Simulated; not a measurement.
# Simulated STM of Ni(110)-(1x3) missing row, part 3 of 4

What would an STM show on Ni(110)-(1x3) missing row at several biases?

Plane-wave DFT, r2SCAN, built-in PAW (the session's first sound run).

So far, work function, upper face (eV): step 2 (relaxation) 4.51.

**3. Images and spectra (continued)**

Level of this step: plane-wave DFT, r2SCAN, built-in PAW; Tersoff-Hamann images.

Site moment by atom:

```
atom  site moment (μB)
 Ni1              0.92
 Ni2              0.92
 Ni3              1.02
 Ni4              0.75
 Ni5              0.75
 Ni6              0.75
 Ni7              0.84
 Ni8              0.84
 Ni9              0.78
Ni10              0.86
Ni11              0.91
Ni12              0.91
Ni13              0.94
Ni14              0.94
```

Spin density in the ca plane at fractional y = 0.000, with atoms of Ni within 0.2 Å of it.

Ten even steps from '0' (0.0 e/Å³) to '9' (2.7 e/Å³), each cell a mean:
```
00000000000000001420000341000144100000000000
00000000000000000000000000000000000000000000
00000000000000000000000000000000000000000000
00000000000000000000000000000000000000000000
00000000000000000000000000000000000000000000
00000000000000000000000000000000000000000000
00000000000000000100000010000000000000000000
00000000000000014961000384000000000000000000
00000000000000002520000242000000000000000000
00000000000000000000000000000000000000000000
00000000000000000000000000000000000000000000
00000000000000000000000000000000000000000000
00000000000000000000000000000000000000000000
00000000000000000000000000000000000000000000
00000000000000000100000000000011000000000000
00000000000000003951001682000286100000000000
00000000000000002420000341000254000000000000
00000000000000000000000000000000000000000000
00000000000000000000000000000000000000000000
00000000000000000000000000000000000000000000
00000000000000000000000000000000000000000000
00000000000000000000000000000000000000000000
00000000000000000100000000000011000000000000
00000000000000003951001683000396000000000000
```
Columns run along c (16.0 Å, from fractional 0.10 to 0.83 of the cell), rows up along a (10.6 Å). Atoms in or near the plane, at fractional coordinates: Ni at (0.39, 0.00), Ni at (0.39, 0.33), Ni at (0.39, 0.67), Ni at (0.50, 0.00), Ni at (0.50, 0.33), Ni at (0.50, 0.67), Ni at (0.60, 0.00), Ni at (0.60, 0.33).

Band density in the ca plane at fractional y = 0.000, with atoms of Ni within 0.2 Å of it.

Values in Å⁻³, 13 rows by 16 columns, each cell a mean:
```
0.00 0.00 0.00 0.00 0.00 0.00 0.04 0.00 0.03 0.01 0.02 0.04 0.00 0.00 0.00 0.00
0.00 0.00 0.00 0.00 0.00 0.00 0.00 0.00 0.00 0.00 0.00 0.00 0.00 0.00 0.00 0.00
0.00 0.00 0.00 0.00 0.00 0.00 0.00 0.00 0.00 0.00 0.00 0.00 0.00 0.00 0.00 0.00
0.00 0.00 0.00 0.00 0.00 0.00 0.02 0.00 0.02 0.01 0.00 0.00 0.00 0.00 0.00 0.00
0.00 0.00 0.00 0.00 0.00 0.01 0.05 0.00 0.05 0.03 0.00 0.00 0.00 0.00 0.00 0.00
0.00 0.00 0.00 0.00 0.00 0.00 0.00 0.00 0.00 0.00 0.00 0.00 0.00 0.00 0.00 0.00
0.00 0.00 0.00 0.00 0.00 0.00 0.00 0.00 0.00 0.00 0.00 0.00 0.00 0.00 0.00 0.00
0.00 0.00 0.00 0.00 0.00 0.00 0.01 0.00 0.00 0.00 0.00 0.01 0.00 0.00 0.00 0.00
0.00 0.00 0.00 0.00 0.00 0.01 0.10 0.00 0.07 0.02 0.03 0.10 0.00 0.00 0.00 0.00
0.00 0.00 0.00 0.00 0.00 0.00 0.01 0.00 0.01 0.00 0.00 0.01 0.00 0.00 0.00 0.00
0.00 0.00 0.00 0.00 0.00 0.00 0.00 0.00 0.00 0.00 0.00 0.00 0.00 0.00 0.00 0.00
0.00 0.00 0.00 0.00 0.00 0.00 0.00 0.00 0.00 0.00 0.00 0.00 0.00 0.00 0.00 0.00
0.00 0.00 0.00 0.00 0.00 0.01 0.08 0.00 0.06 0.01 0.02 0.08 0.00 0.00 0.00 0.00
```
Columns run along c (16.0 Å, from fractional 0.10 to 0.83 of the cell), rows up along a (10.6 Å). Atoms in or near the plane, at fractional coordinates: Ni at (0.39, 0.00), Ni at (0.39, 0.33), Ni at (0.39, 0.67), Ni at (0.50, 0.00), Ni at (0.50, 0.33), Ni at (0.50, 0.67), Ni at (0.60, 0.00), Ni at (0.60, 0.33).

Band density in the ca plane at fractional y = 0.000, with atoms of Ni within 0.2 Å of it.

Ten steps, logarithmic in the rise over the least value, from '0' (0.0 Å⁻³) to '9' (1.8 Å⁻³), each cell a mean:
```
00000000000000137873113675102686421000000000
00000000000000123421001232001222210000000000
00000000000000011100000000000000100000000000
00000000000000000000000000000000000000000000
00000000000000000000000000000000000000000000
00000000000000011210000111000000000000000000
00000000000000124652001354100000000000000000
00000000000000126973102687310000000000000000
00000000000000125863002576210000000000000000
00000000000000013431000232100000000000000000
00000000000000001100000000000000000000000000
00000000000000000000000000000000000000000000
00000000000000000000000000000000000000000000
00000000000000012210000111000111100000000000
00000000000000135652002454101454310000000000
00000000000000137984113896102698521000000000
00000000000000136874113775102577421000000000
00000000000000013431001332000223210000000000
00000000000000001100000000000001100000000000
00000000000000000000000000000000000000000000
00000000000000000000000000000000000000000000
00000000000000011210000110000011100000000000
00000000000000124653002553101345310000000000
00000000000000137984113896102698521000000000
```
Columns run along c (16.0 Å, from fractional 0.10 to 0.83 of the cell), rows up along a (10.6 Å). Atoms in or near the plane, at fractional coordinates: Ni at (0.39, 0.00), Ni at (0.39, 0.33), Ni at (0.39, 0.67), Ni at (0.50, 0.00), Ni at (0.50, 0.33), Ni at (0.50, 0.67), Ni at (0.60, 0.00), Ni at (0.60, 0.33).

By hand: a state at energy E under a flat barrier decays with κ = 0.512 √(barrier in eV) Å⁻¹. For the window at +0.1 V the mean barrier is 4.54 − (+0.05) = 4.49 eV, so κ = 1.09 Å⁻¹ for states at the zone centre; the fit gives 1.21 Å⁻¹. It is larger, as for states with momentum along the surface, which decay faster.

Over the biases and setpoints the corrugation runs from 0.25 to 1.2 Å.

**4. Another functional: hamiltonian.xc = "rpbe"**

This step: plane-wave DFT, RPBE, built-in PAW; Tersoff-Hamann images, but for the change named below.

The geometry is kept and the functional is RPBE; other changes against the main runs: but for the change named below files and cutoff 500 → 420.

File input.yaml:

```yaml
crystal:
  lattice:
    - [10.56, 0.0, 0.0]
    - [0.0, 2.4890158698, 0.0]
    - [0.0, 0.0, 21.9780317396]
  atoms:
    - { symbol: Ni, position: [1.7e-09, 0.0, 0.3867498282], spin: 0.7 }
    - { symbol: Ni, position: [0.3333333317, 0.0, 0.3867498282], spin: 0.7 }
    - { symbol: Ni, position: [0.6666666667, 0.0, 0.3867498282], spin: 0.7 }
    - { symbol: Ni, position: [0.1666666667, 0.5, 0.4433749141], spin: 0.7 }
    - { symbol: Ni, position: [0.5000000017, 0.5, 0.4433749141], spin: 0.7 }
    - { symbol: Ni, position: [0.8333333317, 0.5, 0.4433749141], spin: 0.7 }
    - { symbol: Ni, position: [0.0001396224, 0.0, 0.4959691873], spin: 0.7 }
    - { symbol: Ni, position: [0.3331937109, 0.0, 0.4959691873], spin: 0.7 }
    - { symbol: Ni, position: [0.6666666667, 0.0, 0.5011333534], spin: 0.7 }
    - { symbol: Ni, position: [0.1666666667, 0.5, 0.5553492168], spin: 0.7 }
    - { symbol: Ni, position: [0.4974625293, 0.5, 0.5540016747], spin: 0.7 }
    - { symbol: Ni, position: [0.835870804, 0.5, 0.5540016747], spin: 0.7 }
    - { symbol: Ni, position: [0.0009545702, 0.0, 0.6045718675], spin: 0.7 }
    - { symbol: Ni, position: [0.3323787631, 0.0, 0.6045718675], spin: 0.7 }
magnetization:
  spin_polarized: true
kpoints:
  mp_grid: { grid: [6, 24, 1] }
hamiltonian:
  xc: rpbe
scf:
  occupations: { method: fermi_dirac, width: 0.05 }
  convergence: { dr2_threshold: 1.0e-09 }
  n_extra_bands: 28
efield:
  axis: 3
  dipole_correction: true
  ramp_position: 0.97
  ramp_width: 0.06
output:
  band_densities: [{ e_range: [-0.5, 0] }, { e_range: [0, 0.5] }]
  write_potential: true
  write_density: true
  volumetric_format: npy
```

Command:

```console
dft run input.yaml --threads 8 --pin off --max-ram 12288MiB --backend cpu --events-out ev --progress --plain --runs-dir out
```

Numbers of over 12 decimals in the logs are rounded to 6 here.

The program printed:

```text
[...]
Crystal: 14 atoms, lattice volume = 577.671 Å³
Basis set: ecut = 420 eV, 11287 PW (Γ)
Bands: 154, of which v1, the nominal top of the filled ones, is band 126 counted from 1 (125 counted from 0)
Symmetry: 4 space group operations
k-points: 52 of 144
[...]
Starting moments: Σ|m| = 9.8 μB on 14 of 14 sites
[...]
SCF iter   1: F=—  HF=-81805.484635 eV  |F-HF|=—  |Δ(HF+E_count)|=         —  Δρ=2.91e-2 (↑2.68e-2 ↓2.91e-2)  dr2=1.44e1  dr2_m=3.33e0  M=12.350 μB ∫|m|=12.943 μB  β_m=1.00  ethr=3.10e-3  p=0.000 e·Å  D=7.09e-7 V/Å  ΔV_dip=-0.00 eV  dr2_dipole=4.98e-2  V_vac-E_F(+/−)=6.89/6.89 eV  ⟨swp⟩=10.2  Hψ=80909  notcnv=0  defer=665
[...]
SCF iter   2: F=—  HF=-81807.781935 eV  |F-HF|=—  |Δ(HF+E_count)|=    2.30e0  Δρ=1.22e-2 (↑1.05e-2 ↓1.22e-2)  dr2=4.03e0  dr2_m=1.75e-2  M=11.751 μB ∫|m|=12.908 μB  β_m=0.33  ethr=3.10e-3  p=-0.003 e·Å  D=-1.01e-3 V/Å  ΔV_dip=0.02 eV  dr2_dipole=1.38e-2  V_vac-E_F(+/−)=5.93/5.91 eV  ⟨swp⟩=2.8  Hψ=27487  notcnv=0  defer=1269
density mixer auto → msr1: a metal under ldos (density of states about μ 3.44 of a free-electron gas's, 102 screened modes)
SCF iter   3: F=—  HF=-81813.384249 eV  |F-HF|=—  |Δ(HF+E_count)|=    5.60e0  Δρ=9.60e-3 (↑4.98e-3 ↓9.60e-3)  dr2=7.10e-1  dr2_m=1.77e-1  M=11.402 μB ∫|m|=12.760 μB  β_m=0.48  ethr=1.60e-3  p=-0.005 e·Å  D=-1.72e-3 V/Å  ΔV_dip=0.04 eV  dr2_dipole=1.03e-3  V_vac-E_F(+/−)=5.28/5.25 eV  ⟨swp⟩=2.9  Hψ=24817  notcnv=0  defer=1282
[...]
SCF iter  23: F=-81819.502654 eV  HF=-81819.502654 eV  |F-HF|=5.68e-10  |Δ(HF+E_count)|=  4.51e-10  Δρ=1.63e-7 (↑5.15e-8 ↓1.63e-7)  dr2=2.43e-10  dr2_m=2.17e-11  M=10.079 μB ∫|m|=11.552 μB  ethr=1.00e-12  p=-0.029 e·Å  D=-9.24e-3 V/Å  ΔV_dip=0.20 eV  dr2_dipole=1.03e-11  V_vac-E_F(+/−)=4.49/4.28 eV  ⟨swp⟩=13.6  Hψ=62429  notcnv=0
SCF 1 converged in 23 iterations: F = -81819.502654 eV  dr2 = 2.43e-10
[...]
SCF converged after 23 iterations
Magnetization: 10.0791 μB (131.0395 up, 120.9605 down)
Absolute magnetization: 11.5629 μB (∫|ρ↑−ρ↓|, with the PAW one-centre terms)
[...]
Per-site moments (μB) at R_I (Å): [(0.788908, 0.990176), (0.788908, 0.990176), (0.824367, 1.026719), (0.712147, 1.008506), (0.710621, 1.002996), (0.710621, 1.002996), (0.768527, 0.984592), (0.768527, 0.984592), (0.711143, 1.018094), (0.705519, 0.991833), (0.761960, 0.995410), (0.761960, 0.995410), (0.791370, 0.984592), (0.791370, 0.984592)]
Free energy (F): -81819.502654 eV
[...]
Internal energy: -81819.288515 eV  (E = F + TS)
E sigma→0 (E₀):  -81819.395585 eV
Entropy (-TS):   -0.214140 eV (-15.296 meV/atom)
Fermi energy:    1.650351 eV
Dipole field:    D = -0.009243 V/Å  (p = -0.029508 e·Å, saw-weighted, corrected)
Work function:   Φ+ = 4.4880 eV   Φ− = 4.2849 eV
[...]
--- Band table (eV; the first three rows and the last of 104) ---
  k-point 0 ↑: bands = [... 122 lower, 0.8115, 0.9001, 0.9045, 0.9224, 0.9913, 1.0057, 1.0086, 1.0354, ... 24 higher]
  k-point 1 ↑: bands = [... 122 lower, 0.8190, 0.8568, 0.8986, 0.9280, 0.9774, 0.9820, 0.9831, 1.0112, ... 24 higher]
  k-point 2 ↑: bands = [... 122 lower, 0.7916, 0.8784, 0.8853, 0.9402, 0.9450, 0.9657, 0.9743, 0.9821, ... 24 higher]
  k-point 51 ↓: bands = [... 122 lower, 1.9686, 1.9696, 2.0902, 2.1074, 2.7627, 3.0610, 3.2128, 3.3637, ... 24 higher]
--- Band densities, each state counted as filled ---
  window                                       electrons  max residual (eV)  cut levels
  e_range: [-0.5, 0]                1.527778 + 11.583333             1.9e-6           0
  e_range: [0, 0.5]                  1.097222 + 9.625000             2.6e-4           0
```

Elapsed: 6.8 min, on 8 threads of Arm Neoverse V2, shared host; peak memory 9.9 GiB.

This step gave:

```
energy at zero smearing        : -81819.3956 eV
total moment                   : 10.08 μB
work function, upper face      : 4.488 eV
work function, lower face      : 4.285 eV
dipole along the normal        : -0.02951 e·Å
decay constant at -0.5 V       : 1.149 Å⁻¹
decay constant at +0.5 V       : 1.079 Å⁻¹
step between the vacuum levels : 0.2031 eV
```

Tip height over the top atom over a1 and a2. Constant current at the density 1.315e-04 e/Å^3, sample bias -0.5 V.

Ten even steps from '_' (1.83 Å) to '@' (3.25 Å):
```
@@@@@@%%%%%%@@@@@@@@@@%%**==::______::==**%%@@@@
@@@@@@%%%%%%@@@@@@@@@@%%**==::______::==**%%@@@@
@@@@@@%%%%%%@@@@@@@@@@%%**==::______::==**%%@@@@
@@@@@@%%%%%%@@@@@@@@@@%%**==::______::==**%%@@@@
@@@@@@%%%%%%@@@@@@@@@@%%**==::______::==**%%@@@@
@@@@@@%%%%%%@@@@@@@@@@%%**==::..__..::==**%%@@@@
@@@@@@%%%%%%@@@@@@@@@@%%**==::..__..::==**%%@@@@
@@@@@@%%%%%%@@@@@@@@@@%%**==::..__..::==**%%@@@@
@@@@@@%%%%%%@@@@@@@@@@%%**==::..__..::==**%%@@@@
@@@@@@%%%%%%@@@@@@@@@@%%**==::..__..::==**%%@@@@
@@@@@@%%%%%%@@@@@@@@@@%%**==::..__..::==**%%@@@@
@@@@@@%%%%%%@@@@@@@@@@%%**==::..__..::==**%%@@@@
@@@@@@%%%%%%@@@@@@@@@@%%**==::______::==**%%@@@@
@@@@@@%%%%%%@@@@@@@@@@%%**==::______::==**%%@@@@
@@@@@@%%%%%%@@@@@@@@@@%%**==::______::==**%%@@@@
@@@@@@%%%%%%@@@@@@@@@@%%**==::______::==**%%@@@@
@@@@@@%%%%%%@@@@@@@@@@%%**==::______::==**%%@@@@
@@@@@@%%%%%%@@@@@@@@@@%%**==::______::==**%%@@@@
```
Columns: a1 from 0 to 0.958; rows upwards: a2 from 0 to 0.944.

Tip height over the top atom over a1 and a2. Constant current at the density 1.335e-04 e/Å^3, sample bias -0.5 V, tip polarisation 0.4 along the up spin.

Ten even steps from '0' (1.79 Å) to '9' (3.25 Å):
```
999888999998642000246899
999888999998642000246899
999888999998642000246899
999888999998642000246899
999888999998642000246899
999888999998642000246899
999888999998642000246899
999888999998642000246899
999888999998642101246899
999888999998642000246899
999888999998642000246899
999888999998642000246899
999888999998642000246899
999888999998642000246899
999888999998642000246899
999888999998642000246899
999888999998642000246899
999888999998642000246899
```
Columns: a1 from 0 to 0.958; rows upwards: a2 from 0 to 0.944.

Tip height over the top atom over a1 and a2. Constant current at the density 1.614e-04 e/Å^3, sample bias +0.5 V.

Values in Å, 12 rows by 16 columns, each cell a mean:
```
3.25 3.19 3.07 3.07 3.19 3.25 3.20 3.05 2.71 2.36 2.02 2.02 2.36 2.71 3.05 3.20
3.25 3.18 3.07 3.07 3.18 3.25 3.20 3.05 2.71 2.36 2.02 2.02 2.36 2.71 3.05 3.20
3.24 3.18 3.06 3.06 3.18 3.24 3.19 3.04 2.71 2.36 2.02 2.02 2.36 2.71 3.04 3.19
3.23 3.17 3.06 3.06 3.17 3.23 3.19 3.04 2.70 2.36 2.03 2.03 2.36 2.70 3.04 3.19
3.23 3.17 3.05 3.05 3.17 3.23 3.18 3.03 2.70 2.36 2.03 2.03 2.36 2.70 3.03 3.18
3.22 3.16 3.05 3.05 3.16 3.22 3.18 3.03 2.69 2.36 2.03 2.03 2.36 2.69 3.03 3.18
3.23 3.16 3.05 3.05 3.16 3.23 3.18 3.03 2.70 2.36 2.03 2.03 2.36 2.70 3.03 3.18
3.23 3.17 3.05 3.05 3.17 3.23 3.19 3.03 2.70 2.36 2.03 2.03 2.36 2.70 3.03 3.18
3.24 3.18 3.06 3.06 3.18 3.24 3.19 3.04 2.71 2.36 2.02 2.02 2.36 2.71 3.04 3.19
3.24 3.18 3.07 3.07 3.18 3.24 3.20 3.05 2.71 2.36 2.02 2.02 2.36 2.71 3.05 3.20
3.25 3.19 3.07 3.07 3.19 3.25 3.20 3.05 2.71 2.36 2.02 2.02 2.36 2.71 3.05 3.20
3.25 3.19 3.07 3.07 3.19 3.25 3.20 3.05 2.72 2.36 2.01 2.01 2.36 2.72 3.05 3.20
```
Columns: a1 from 0 to 0.958; rows upwards: a2 from 0 to 0.944.

Tip height over the top atom over a1 and a2. Constant current at the density 1.346e-04 e/Å^3, sample bias +0.5 V, tip polarisation 0.4 along the up spin.

Values in Å, 12 rows by 16 columns, each cell a mean:
```
3.23 3.16 3.04 3.04 3.16 3.23 3.20 3.07 2.77 2.46 2.15 2.15 2.46 2.77 3.07 3.20
3.23 3.16 3.04 3.04 3.16 3.23 3.20 3.06 2.76 2.45 2.15 2.15 2.45 2.76 3.07 3.20
3.22 3.15 3.03 3.03 3.15 3.22 3.19 3.06 2.76 2.45 2.15 2.15 2.45 2.76 3.06 3.19
3.22 3.15 3.03 3.03 3.15 3.22 3.19 3.05 2.76 2.45 2.15 2.15 2.45 2.76 3.05 3.19
3.21 3.14 3.02 3.02 3.14 3.21 3.18 3.05 2.75 2.45 2.15 2.15 2.45 2.75 3.05 3.18
3.21 3.14 3.02 3.02 3.14 3.21 3.18 3.05 2.75 2.45 2.16 2.16 2.45 2.75 3.05 3.18
3.21 3.14 3.02 3.02 3.14 3.21 3.18 3.05 2.75 2.45 2.16 2.15 2.45 2.75 3.05 3.18
3.22 3.15 3.02 3.02 3.15 3.22 3.19 3.05 2.75 2.45 2.15 2.15 2.45 2.75 3.05 3.19
3.22 3.15 3.03 3.03 3.15 3.22 3.19 3.06 2.76 2.45 2.15 2.15 2.45 2.76 3.06 3.19
3.23 3.16 3.04 3.04 3.16 3.23 3.20 3.06 2.76 2.45 2.15 2.15 2.45 2.76 3.06 3.20
3.23 3.16 3.04 3.04 3.16 3.23 3.20 3.07 2.77 2.46 2.15 2.15 2.46 2.77 3.07 3.20
3.23 3.17 3.04 3.04 3.17 3.23 3.20 3.07 2.77 2.46 2.15 2.15 2.46 2.77 3.07 3.20
```
Columns: a1 from 0 to 0.958; rows upwards: a2 from 0 to 0.944.

Site moment by atom:

```
atom  site moment (μB)
 Ni1             0.789
 Ni2             0.789
 Ni3             0.824
 Ni4             0.712
 Ni5             0.711
 Ni6             0.711
 Ni7             0.769
 Ni8             0.769
 Ni9             0.711
Ni10             0.706
Ni11             0.762
Ni12             0.762
Ni13             0.791
Ni14             0.791
```

The work function comes to 4.49 eV, -0.06 eV from the first level.

(Part 3 of 4 ends here.)

[Logs are printed without paths, hosts, clocks, repeated set-up lines and the standing remarks that a program may print on its own settings, such as how far it seeks lower states.]

[Hosts, paths, dates, database ids (printed as entryN), source tags and the programs' standing remarks are cut or masked in the printed files.]
